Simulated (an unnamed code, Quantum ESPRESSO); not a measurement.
# Complex bands of CsI, caesium chloride type, lattice constant set to 4.613 Å, part 3 of 3

Wanted: the complex band structure of CsI, caesium chloride type, lattice constant set to 4.613 Å, as for a tunnel barrier.

Quantum ESPRESSO 7.5; plane-wave DFT, PBEsol, GBRV ultrasoft pseudopotentials; cross-check by the unnamed code with PAW datasets.

So far. Step 2 (Self-consistent run): The run needed 7 iterations to bring the estimated error under 1e-09 Ry.

The structure was built from a prototype and need not be the compound's stable phase.

## (4) Complex bands with pwcond.x, with ewind = 2.0 and epsproj = 0.001

Level of this step: complex band structure by pwcond; plane-wave DFT, PBEsol, GBRV ultrasoft pseudopotentials (Quantum ESPRESSO).

A sensitivity test on the input.

File cbs.w.in:

```
&inputcond
  outdir = './out'
  prefixl = 'scf'
  band_file = 'cbs.w'
  ikind = 0
  ewind = 2.0
  epsproj = 0.001
  nz1 = 7
  energy0 = 6.9
  denergy = -0.23
/
4
  0.00000000 0.00000000 1.00000000
  0.50000000 0.00000000 1.00000000
  0.50000000 0.50000000 1.00000000
  0.25000000 0.00000000 1.00000000
40
```

The run is started by

```console
$ OMP_NUM_THREADS=1 mpirun -n 2 pwcond.x -in cbs.w.in > cbs.w.out
```

Numbers of over 12 decimals in the logs are rounded to 6 here.

Log:

```text
[banner, memory and clock lines left out]
Program PWCOND v.7.5 starts
[citation notice left out]

[...]
./out/scf.save/

     IMPORTANT: XC functional enforced from input :
     Exchange-correlation= PBESOL
                           (   1   4  10   8   0   0   0)
     Any further DFT definition will be discarded
     Please, verify this is what you really want

     Check: negative core charge=   -0.000003
     Reading collected, re-writing distributed wavefunctions

===== INPUT FILE containing the left lead =====

     GEOMETRY:

     lattice parameter (alat)  =       8.7173  a.u.
     the volume                =     662.4406 (a.u.)^3
     the cross section         =      75.9914 (a.u.)^2
     l of the unit cell        =       1.0000 (alat)
     number of atoms/cell      =            2
     number of atomic types    =            2

     crystal axes: (cart. coord. in units of alat)
               a(1) = (  1.0000  0.0000  0.0000 )
               a(2) = (  0.0000  1.0000  0.0000 )
               a(3) = (  0.0000  0.0000  1.0000 )

   Cartesian axes

     site n.     atom                  positions (alat units)
          1        Cs     tau(  1)=(  0.0000  0.0000  1.0000  )
          2        I      tau(  2)=(  0.5000  0.5000  0.5000  )

     nr1s                      =           36
     nr2s                      =           36
     nr3s                      =           36
     nr1sx                     =           36
     nr2sx                     =           36
     nr3sx                     =           36
     nr1                       =           40
     nr2                       =           40
     nr3                       =           40
     nr1x                      =           40
     nr2x                      =           40
     nr3x                      =           40

 _______________________________
  Radii of nonlocal spheres:

     type       ibeta     ang. mom.          radius (alat units)
       Cs         1         0                    0.2657
       Cs         2         0                    0.2657
       Cs         3         1                    0.2657
       Cs         4         1                    0.2657
       Cs         5         2                    0.2657
       Cs         6         2                    0.2657
       I          1         0                    0.2835
       I          2         0                    0.2835
       I          3         1                    0.2835
       I          4         1                    0.2835
       I          5         2                    0.2835
       I          6         2                    0.2835
----- General information -----

----- Complex band structure calculation -----

     nrx                       =           36
     nry                       =           36
     nz1                       =            7

     energy0               =         6.9E+00
     denergy               =        -2.3E-01
     nenergy               =         40
     ecut2d                =         4.0E+01
     ewind                 =         2.0E+00
     epsproj               =         1.0E-03

     number of k_|| points=    4
                       cryst. coord.
        k(    1) = (   0.0000000   0.0000000), wk =   0.2500000
        k(    2) = (   0.5000000   0.0000000), wk =   0.2500000
        k(    3) = (   0.5000000   0.5000000), wk =   0.2500000
        k(    4) = (   0.2500000   0.0000000), wk =   0.2500000
----- Information about left lead -----

     nocros                   =           18
     noins                    =           18
     norb                     =           54
     norbf                    =           54
     nrz                      =           36

      iorb      type   ibeta   ang. mom.   m       position (alat)
        1        1       1        0        1   taunew(   1)=(  0.0000  0.0000  0.0000)
        2        1       2        0        1   taunew(   2)=(  0.0000  0.0000  0.0000)
[...]
54        1       6        2        5   taunew(  54)=(  0.0000  0.0000  1.0000)
    k slab    z(k)  z(k+1)     crossing(iorb=1,norb)
    1   0.0000 0.0278 0.0278   111111111111111111000000000000000000000000000000000000
    2   0.0278 0.0556 0.0278   111111111111111111000000000000000000000000000000000000
[...]
36   0.9722 1.0000 0.0278   000000000000000000000000000000000000111111111111111111
 ngper, shell number =          241          35
 ngper, n2d =          241          70
---  E-Ef =    6.9000000  k =    0.0000000   0.0000000
---  ie =          1  ik =          1
 Nchannels of the left tip =            1
 Right moving states:
   k1(2pi/a)   k2(2pi/a)   E-Ef (eV)
  -0.4101536  -0.0000000   6.9000000
 Left moving states:
   k1(2pi/a)   k2(2pi/a)   E-Ef (eV)
   0.4101536  -0.0000000   6.9000000

---  E-Ef =    6.6700000  k =    0.0000000   0.0000000
---  ie =          2  ik =          1
 Nchannels of the left tip =            1
 Right moving states:
   k1(2pi/a)   k2(2pi/a)   E-Ef (eV)
  -0.4761448  -0.0000000   6.6700000
 Left moving states:
   k1(2pi/a)   k2(2pi/a)   E-Ef (eV)
   0.4761448  -0.0000000   6.6700000
[... further energies and points left out ...]
---  E-Ef =   -1.8400000  k =    0.2500000   0.0000000
---  ie =         39  ik =          4
 Nchannels of the left tip =            0
 Right moving states:
   k1(2pi/a)   k2(2pi/a)   E-Ef (eV)
 Left moving states:
   k1(2pi/a)   k2(2pi/a)   E-Ef (eV)

---  E-Ef =   -2.0700000  k =    0.2500000   0.0000000
---  ie =         40  ik =          4
 Nchannels of the left tip =            0
 Right moving states:
   k1(2pi/a)   k2(2pi/a)   E-Ef (eV)
 Left moving states:
   k1(2pi/a)   k2(2pi/a)   E-Ef (eV)

[...]
```

The changed values were drawn from a wide range, not chosen for quality; the comparison shows what they did here together.

Beside the run it was changed from:

```csv
quantity,this run,unchanged run,difference
peak of the smallest κ at the zone centre (Å⁻¹),0.256,0.256,0
"peak of the smallest κ at (1/2, 0) (Å⁻¹)",0.416,0.416,0
"peak of the smallest κ at (1/2, 1/2) (Å⁻¹)",0.298,0.298,0
```

The physical values in this table stay within 0.05 %.

## (5) The same in the unnamed code

A second code with its own PAW datasets, on the same atoms.

Level of this step: plane-wave DFT, PBEsol, unnamed-code PAW (unnamed code).

File input.yaml:

```yaml
crystal:
  lattice:
    - [4.613, 0.0, 0.0]
    - [0.0, 4.613, 0.0]
    - [0.0, 0.0, 4.613]
  atoms:
    - { symbol: Cs, position: [0.0, 0.0, 0.0] }
    - { symbol: I, position: [0.5, 0.5, 0.5] }
kpoints:
  mp_grid: { grid: [6, 6, 6] }
hamiltonian:
  xc: pbesol
scf:
  occupations: { method: fixed }
  convergence: { dr2_threshold: 1.0e-09 }
output:
  transmission:
    leads: [[0, 0]]
    kpoints: [[0, 0], [0.5, 0], [0.5, 0.5], [0.25, 0]]
    e_range: [-2.07, 6.9]
    de: 0.23
```

The run is started by

```console
$ dft run input.yaml --threads 2 --pin off --max-ram 4096MiB --backend cpu --events-out ev --progress --plain --runs-dir out
```

Log:

```text
Engine: dft, aarch64-unknown-linux-gnu
Pseudopotentials: kind: paw
Pseudopotential: Cs, paw, valence charge 9, recommended cutoff 420 eV (normal), Cs.paw
Pseudopotential: I, paw, valence charge 17, recommended cutoff 420 eV (normal), I.paw
Functional definition: PBEsol
  exchange = pbesol_x
  correlation = pbesol_c
Crystal: 2 atoms, lattice volume = 98.164 Å³
Basis set: ecut = 420 eV, 1935 PW (Γ)
Bands: 17, of which v1, the nominal top of the filled ones, is band 13 counted from 1 (12 counted from 0)
Symmetry: 48 space group operations
Space group: Pm-3m (ITA 221), of the structure as read, at distance tolerance 4.6e-5 Å
k-points: 20 of 216
Non-local potential: Cs, projectors of the file, l = 0: 3, l = 1: 2, l = 2: 2, l = 3: 2
Non-local potential: I, projectors of the file, l = 0: 2, l = 1: 2, l = 2: 2, l = 3: 2
PAW form: soft (Blöchl's): semilocal exchange-correlation on the pseudo side does not see the compensation charge
PAW frozen core: Cs, regenerated for the run's functional, and the local potential with it (the file was generated under x = pbe(κ = 0.804, μ = 0.219515), c = pbe(β = 0.066725))
PAW frozen core: I, regenerated for the run's functional, and the local potential with it (the file was generated under x = pbe(κ = 0.804, μ = 0.219515), c = pbe(β = 0.066725))
PAW one-centre angular grid: Cs, 194 points (default); XC on 64 Gauss nodes
PAW one-centre angular grid: I, 590 points (default); XC on 64 Gauss nodes
Initial density: superposition of atomic densities (neutral atoms: chi_scale 0, normalization atom), corrected by the library's trained network
Initial wavefunctions: pseudopotential atomic-orbital guess
Functional: x = pbesol(κ = 0.804, μ = 0.123457), c = pbesol(β = 0.046)
SCF iter   1: F=—  HF=-13021.155544 eV  |F-HF|=—  |Δ(HF+E_count)|=         —  Δρ=1.56e-3  dr2=2.90e-3  ethr=1.77e-3  ⟨swp⟩=6.2  Hψ=1619  notcnv=0  defer=31
preconditioner: auto → Resta (q_TF=auto, 2.186 Å⁻¹)  ε∞=2.7  [insulator: Δε(μ)=3.615 eV  Ē_g=10.717 eV  n_scr=18 (ndim 8)  ℏωp=14.0 eV  f_vac=0.030  ε∞_Penn≈2.7]
SCF iter   2: F=—  HF=-13021.155886 eV  |F-HF|=—  |Δ(HF+E_count)|=   3.42e-4  Δρ=8.27e-4  dr2=7.27e-4  ethr=1.12e-5  ⟨swp⟩=3.8  Hψ=834  notcnv=0  defer=35
SCF iter   3: F=—  HF=-13021.156336 eV  |F-HF|=—  |Δ(HF+E_count)|=   4.50e-4  Δρ=2.08e-4  dr2=5.03e-5  ethr=2.80e-6  ⟨swp⟩=2.1  Hψ=459  notcnv=0  defer=35
SCF iter   4: F=—  HF=-13021.156398 eV  |F-HF|=—  |Δ(HF+E_count)|=   6.25e-5  Δρ=3.14e-5  dr2=9.61e-7  ethr=1.93e-7  ⟨swp⟩=2.0  Hψ=525  notcnv=0  defer=35
SCF iter   5: F=—  HF=-13021.156400 eV  |F-HF|=—  |Δ(HF+E_count)|=   1.74e-6  Δρ=4.99e-6  dr2=3.03e-8  ethr=3.70e-9  ⟨swp⟩=2.0  Hψ=500  notcnv=0  defer=34
SCF iter   6: F=—  HF=-13021.156400 eV  |F-HF|=—  |Δ(HF+E_count)|=   6.94e-8  Δρ=1.09e-6  dr2=1.77e-9  ethr=1.16e-10  ⟨swp⟩=2.1  Hψ=595  notcnv=0  defer=34
SCF iter   7: F=-13021.156400 eV  HF=-13021.156400 eV  |F-HF|=8.55e-11  |Δ(HF+E_count)|=   1.53e-9  Δρ=1.60e-7  dr2=2.72e-11  ethr=3.85e-12  ⟨swp⟩=7.2  Hψ=1510  notcnv=0
SCF 1 converged in 7 iterations: F = -13021.156400 eV  dr2 = 2.72e-11
  greatest PAW one-centre occupation: 0.999 electrons in one spin orbital (limit 2), on the I atom at site 1 (counted from 0), in its partial waves of l = 2
transmission: 6 of 24 steps passed
transmission: 12 of 24 steps passed
transmission: 18 of 24 steps passed
transmission: 24 of 24 steps passed
SCF converged after 7 iterations
Free energy (F): -13021.156400 eV
Harris-Foulkes:  -13021.156400 eV  (|F-HF|=8.55e-11)
Internal energy: -13021.156400 eV  (E = F + TS)
E sigma→0 (E₀):  -13021.156400 eV
Fermi energy:    3.594807 eV
--- Per-component energies (eV) ---
  E_band       = -443.840918
  E_kinetic    = 331.533500
  E_local      = -2484.162297  (includes V_loc(G=0)·N_el)
  E_nonlocal   = -57.149178
  E_hartree    = 1230.404917
  E_xc         = -300.070457
  E_vxc        = -254.863386  (∫ρ·V_xc dr)
  E_paw        = -9720.774243  (= ΣΔE_a)
  E_vpaw       = -440.009413  (= ΣTr[D̂ρ^β])
  E_aug_tail   = 0.000011  (compensation charges beyond the density's cutoff)
  E_ewald      = -2021.494955
  E_core_change = 0.556302  (= ΣΔE_core)
  E_smearing   = -0.000000  (= −TS)
  E_closure    = 0.000000  (closes the sum)
  Σ components = -13021.156400   (vs F -13021.156400, Δ=0.00e0)
--- Band table (eV; the first three rows and the last of 20) ---
  k-point 0: bands = [... 9 lower, -3.4738, 3.5028, 3.5028, 3.5028, 7.2183, 7.7407, 7.7407, 11.2972]
  k-point 1: bands = [... 9 lower, -3.4594, 3.0440, 3.4705, 3.4705, 7.7967, 7.9023, 8.3142, 11.1944]
  k-point 2: bands = [... 9 lower, -3.4303, 2.3581, 3.4035, 3.4035, 8.3490, 8.9556, 9.5476, 10.9714]
  k-point 19: bands = [... 9 lower, -3.7110, 2.3421, 2.3421, 2.3421, 10.5696, 10.5696, 10.5696, 11.2803]
--- Transmission ---
  basis      : 185 plane waves across, 6 finite elements along
  points     : 4, as listed
  energies   : 40 from -2.070000 to 6.900000 eV about the Fermi level, 0.230000 eV apart; the leads are filled to 1.811726 eV, and channels, transmission and decay are at 1.840000 eV
  crystal 0  : Cs1I1, at the sites [0, 0], period 4.6130 Å: whole cells are its period
    offset         : up to 0.0000 Å between an atom of the period and one for which it stands
    channels       : 0.000000e0 a spin
    conductance    : none, the energies end too early or step too widely for 300 K: set another output.transmission.e_range or a lower de, or, where they end at an eighth of basis.ecutwfc, a higher one
    slowest decay  : 0.2551 /Å at (0.0000, 0.0000)
```

Elapsed: 77 s, on 2 threads; peak memory 0.55 GiB; 1.9 min of CPU time.

This step gave:

```
free energy                                      : -13021.1564 eV
symmetry operations                              : 48
slowest decay at the grid energy nearest mid-gap : 0.2551 Å⁻¹
peak of the smallest κ at the zone centre        : 0.2562 Å⁻¹
peak of the smallest κ at (1/2, 0)               : 0.4160 Å⁻¹
peak of the smallest κ at (1/2, 1/2)             : 0.2981 Å⁻¹
peak of the smallest κ at (1/4, 0)               : 0.3455 Å⁻¹
valence top, on the run's zero                   : 3.595 eV
```

K across = (0, 0) in the cell's reciprocal vectors; values within 0.0025 1/Å of each other count once, columns are sorted by size at each energy, a dash where no further value was kept. Im kz of the slowest decaying states against energy, zero at the highest filled level of the SCF mesh:

| energy (eV) | decay 1 (Å⁻¹) | decay 2 (Å⁻¹) | decay 3 (Å⁻¹) |
| --- | --- | --- | --- |
| -2.07 | 0.300 | 0.662 | 0.816 |
| -1.61 | 0.126 | 0.649 | 0.765 |
| -1.15 | 0.633 | 0.692 | 1.20 |
| -0.69 | 0.571 | 0.614 | 1.14 |
| -0.46 | 0.456 | 0.603 | 1.10 |
| 0.00 | 0.0885 | 0.340 | 0.580 |
| 0.46 | 0.194 | 0.554 | 0.754 |
| 0.92 | 0.236 | 0.524 | 0.835 |
| 1.38 | 0.254 | 0.491 | 0.843 |
| 1.84 | 0.255 | 0.452 | 0.823 |
| 2.30 | 0.242 | 0.407 | 0.739 |
| 2.53 | 0.230 | 0.381 | 0.692 |
| 2.99 | 0.191 | 0.322 | 0.589 |
| 3.45 | 0.109 | 0.248 | 0.460 |
| 3.91 | 0.143 | 0.270 | 0.742 |
| 4.37 | 0.708 | 1.05 | 1.06 |
| 4.83 | 0.668 | 0.984 | 1.00 |
| 5.29 | 0.103 | 0.623 | 0.908 |
| 5.52 | 0.144 | 0.598 | 0.867 |
| 5.98 | 0.155 | 0.541 | 0.778 |
| 6.44 | 0.0726 | 0.102 | 0.473 |
| 6.90 | 0.145 | 0.383 | 0.547 |

K across = (0, 0) in the cell's reciprocal vectors. Table of Re kz of states that move upwards by energy, zero at the highest filled level of the SCF mesh:

```csv
energy (eV),channel 1 (Å⁻¹),channel 2 (Å⁻¹),channel 3 (Å⁻¹)
-2.07,-,-,-
-1.84,-,-,-
-1.38,-0.524,-,-
-1.15,-0.420,-,-
-0.92,-0.341,-,-
-0.46,-0.198,-,-
-0.23,-0.115,-,-
0.00,-,-,-
0.46,-,-,-
0.69,-,-,-
0.92,-,-,-
1.38,-,-,-
1.61,-,-,-
1.84,-,-,-
2.30,-,-,-
2.53,-,-,-
2.99,-,-,-
3.22,-,-,-
3.45,-,-,-
3.91,0.152,-,-
4.14,0.213,-,-
4.37,0.140,0.264,0.268
4.83,0.250,0.356,0.486
5.06,0.293,0.399,0.592
5.29,0.334,0.441,-
5.75,0.416,0.528,-
5.98,0.459,0.579,-
6.21,0.510,0.658,-
6.67,-0.647,-,-
6.90,-0.558,-,-
```

K across = (1/2, 0) in the cell's reciprocal vectors; values within 0.0025 1/Å of each other count once, columns are sorted by size at each energy, a dash where no further value was kept. Im kz of the slowest decaying states against energy, zero at the highest filled level of the SCF mesh:

```
energy (eV)  decay 1 (Å⁻¹)  decay 2 (Å⁻¹)  decay 3 (Å⁻¹)
      -2.07          0.352          0.720          0.918
      -1.61          0.158          0.518          0.803
      -1.15          0.330          0.712          0.815
      -0.69          0.194          0.547          0.812
      -0.46          0.287          0.414          0.800
       0.00        0.00344          0.214          0.381
       0.46          0.325          0.427          0.453
       0.92          0.375          0.447          0.541
       1.38          0.401          0.450          0.578
       1.84          0.414          0.439          0.591
       2.30          0.415          0.569          0.590
       2.53          0.398          0.415          0.549
       2.99          0.352          0.408          0.504
       3.45          0.286          0.394          0.455
       3.91          0.175          0.375          0.399
       4.37          0.286          0.330          0.350
       4.83          0.232          0.318          0.403
       5.29          0.100          0.277          0.326
       5.52          0.136          0.252          0.276
       5.98          0.103          0.112          0.126
       6.44         0.0971          0.899          0.940
       6.90          0.131          0.160          0.816
```

K across = (1/2, 1/2) in the cell's reciprocal vectors; values within 0.0025 1/Å of each other count once, columns are sorted by size at each energy, a dash where no further value was kept. The Im kz of the slowest decaying states by energy, zero at the highest filled level of the SCF mesh:

```
energy (eV)  decay 1 (Å⁻¹)  decay 2 (Å⁻¹)  decay 3 (Å⁻¹)
      -2.07          0.378          0.511          0.637
      -1.61          0.257          0.370          0.627
      -1.15          0.614           1.34              -
      -0.69          0.249          0.597           1.30
      -0.46          0.365          0.588           1.27
       0.00        0.00149          0.485          0.567
       0.46          0.200          0.544          0.555
       0.92          0.256          0.516          0.603
       1.38          0.284          0.485          0.639
       1.84          0.296          0.449          0.670
       2.30          0.297          0.408          0.700
       2.53          0.294          0.384          0.721
       2.99          0.280          0.330          0.769
       3.45          0.256          0.260          0.734
       3.91          0.155          0.219          0.694
       4.37          0.160          0.647           1.29
       4.83          0.591           1.24           1.34
       5.29          0.521           1.18           1.28
       5.52          0.477           1.15           1.25
       5.98          0.183          0.479           1.09
       6.44          0.502           1.02           1.13
       6.90          0.498          0.944           1.07
```

K across = (1/4, 0) in the cell's reciprocal vectors; values within 0.0025 1/Å of each other count once, columns are sorted by size at each energy, a dash where no further value was kept. Table of Im kz of the slowest decaying states by energy, zero at the highest filled level of the SCF mesh:

```csv
energy (eV),decay 1 (Å⁻¹),decay 2 (Å⁻¹),decay 3 (Å⁻¹)
-2.07,0.469,0.551,0.793
-1.84,0.408,0.525,0.785
-1.61,0.334,0.491,0.774
-1.38,0.232,0.441,0.759
-1.15,0.357,0.740,0.857
-0.92,0.00868,0.716,0.833
-0.69,0.163,0.681,0.788
-0.46,0.379,0.618,0.681
-0.23,0.443,0.574,0.703
0.00,0.154,0.600,0.613
0.46,0.266,0.654,0.729
0.69,0.294,0.664,0.705
0.92,0.314,0.669,0.679
1.15,0.328,0.655,0.670
1.38,0.337,0.631,0.668
1.61,0.343,0.608,0.662
1.84,0.346,0.586,0.655
2.07,0.345,0.563,0.645
2.30,0.343,0.540,0.632
2.53,0.337,0.516,0.618
2.76,0.329,0.492,0.601
2.99,0.318,0.466,0.582
3.22,0.304,0.439,0.561
3.45,0.287,0.409,0.537
3.68,0.264,0.377,0.509
3.91,0.234,0.341,0.478
4.14,0.193,0.297,0.440
4.37,0.124,0.242,0.394
4.83,0.181,0.445,0.517
5.06,0.152,0.281,0.352
5.29,0.131,0.226,0.268
5.52,0.222,0.277,0.410
5.75,0.263,0.285,0.364
5.98,0.276,0.281,0.310
6.21,0.240,0.270,0.274
6.44,0.135,0.253,0.257
6.67,0.215,0.230,1.10
6.90,0.132,0.198,0.241
```

## (6) A check by hand

T falls as exp(−2κd). With κ = 0.255 1/Å, 10 Å of barrier pass exp(−2 × 0.255 × 10) = 0.0061 of that channel, interfaces aside.

## (7) Outcome

* gap on the SCF mesh: 3.62 eV
* smallest κ at mid-gap among the four k points, at the zone centre: 0.255 Å⁻¹
* peak of the smallest κ in the stop band at the zone centre: 0.256 Å⁻¹
* peak of the smallest κ in the stop band at (1/2, 0): 0.416 Å⁻¹
* peak of the smallest κ in the stop band at (1/2, 1/2): 0.298 Å⁻¹
* peak of the smallest κ in the stop band at (1/4, 0): 0.346 Å⁻¹
* energy of the peak at the zone centre, over the highest filled level: 1.61 eV
* peak at the zone centre by the unnamed code: 0.256 Å⁻¹

What this shows: With a gap of 3.62 eV on the mesh, the smallest κ at mid-gap among the four k points, at the zone centre is 0.255 Å⁻¹ (PBEsol, GBRV ultrasoft). For a barrier with the Fermi level at mid-gap the slowest state found, at the zone centre, loses a factor of ten in probability every 4.5 Å or so. Stop bands away from the zone centre are mostly wider than the gap, so their peaks can lie above the conduction bottom. At the zone centre pwcond's peak is 0.256 and the unnamed code's 0.256 1/Å, 0 % apart. A semilocal gap is too small, often by a third to a half and by more in narrow-gap crystals, so real barriers decay faster. Spin-orbit coupling is left out; depending on the atoms that carry the levels of interest, it can split and shift them by tens to hundreds of meV.

[Logs are printed without paths, hosts, clocks, repeated set-up lines and the standing remarks that a program may print on its own settings, such as how far it seeks lower states.]

[Hosts, paths, dates, database ids (printed as entryN), source tags and the programs' standing remarks are cut or masked in the printed files.]

[Maps of the electrostatic potential energy from the unnamed code leave out the sawtooth potential of an applied field or a dipole correction, so their vacuum need not be flat; planar profiles and work functions include it.]
